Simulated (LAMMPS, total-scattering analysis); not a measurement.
## Which pattern belongs to which temperature?

(Li0.24,Cs0.17,Na0.59)F (Li 11.9, Cs 8.8, Na 29.4, F 50.0 atom %) was run from a melt by classical molecular dynamics (LAMMPS) with the embedded-ion method for alkali halides (Zhou, file ffield.eim of the LAMMPS distribution), 800 atoms, and sampled at 1000, 1200 and 1600 K. The totals are in Faber–Ziman form. Below 4 Å⁻¹ the partials are summed on the cell's own reciprocal vectors (from 0.27 Å⁻¹) and folded with a Gaussian of σ = 0.07 Å⁻¹; above it they are transforms of g(r) out to 11.7 Å, tapered over the last 40 %. X-rays take neutral-atom form factors, neutrons coherent lengths (Li -1.93, Cs 5.42, Na 3.63, F 5.654 fm). Absorption by Li is ignored. G(r) = 4πrρ₀[g(r) − 1] carries the resolution of a Lorch-windowed transform up to 18 Å⁻¹. The patterns are simulated, not measured. The embedded-ion model was fitted to crystals and melts far too high, so its liquids freeze or slow down where the real salt flows.

neutron S(Q):

```
Q (Å⁻¹)      A      B      C
   1.00  -0.14  -0.17  -0.17
   1.25  -0.13  -0.14  -0.15
   1.50  -0.12  -0.15  -0.13
   1.75  -0.02  -0.07  -0.07
   2.00   0.35   0.27   0.30
   2.25   1.19   1.23   1.29
   2.50   1.85   1.88   1.91
   2.75   1.44   1.51   1.63
   3.00   1.17   1.17   1.25
   3.25   1.00   0.94   0.95
   3.50   0.82   0.79   0.82
   3.75   0.85   0.87   0.89
   4.00   0.95   0.95   0.97
   4.25   1.04   1.04   1.03
   4.50   1.04   1.04   1.03
   4.75   0.99   1.00   0.99
   5.00   0.91   0.92   0.92
   5.25   0.88   0.86   0.88
   5.50   0.94   0.91   0.92
   5.75   1.02   1.02   1.03
   6.00   1.11   1.13   1.13
   6.25   1.15   1.17   1.15
   6.50   1.12   1.14   1.13
   6.75   1.06   1.07   1.07
   7.00   0.98   0.97   0.97
   7.25   0.90   0.88   0.89
   7.50   0.85   0.83   0.83
   7.75   0.87   0.84   0.85
   8.00   0.93   0.92   0.93
```

Maxima of the neutron G(r), r in Å (Å⁻²): A: 2.33 (1.0), 3.08 (2.1), 5.47 (0.4), 8.27 (0.2); B: 2.33 (1.2), 3.07 (2.4), 5.42 (0.4), 8.31 (0.2); C: 2.33 (1.1), 3.07 (2.3), 5.51 (0.4), 8.65 (0.2).

**Question.** Match A to C with the temperatures and say which state each is in.

The highest of the first maxima of G(r) sinks as thermal motion grows: B 2.37, C 2.27, A 2.15. The oscillations beyond 6 Å have r.m.s. B 0.14, C 0.12, A 0.13 Å⁻².

| pattern | T (K) | state | density (g/cm³) | largest m.s.d. (Å²) | Q6 |
| --- | --- | --- | --- | --- | --- |
| B | 1000 | rigid | 3.060 | 0.30 | 0.02 |
| C | 1200 | rigid | 3.034 | 0.50 | 0.02 |
| A | 1600 | viscous | 2.880 | 2.28 | 0.02 |

Q6 is the global bond-order parameter: in a liquid or glass it falls as one over the root of the number of bonds (a few hundredths in 600 atoms, up to 0.15 in 64), and in a crystal it lies between about 0.1 and 0.65 by structure.

Measured cost of a run of the study that this comes from (LAMMPS, dynamics of 29200 steps in all, Cs14Na47Li19F80, 800 atoms): 2.3 min on 1 thread of Arm Neoverse V2, shared host.

[Logs are printed without paths, hosts, clocks, repeated set-up lines and the standing remarks that a program may print on its own settings, such as how far it seeks lower states.]
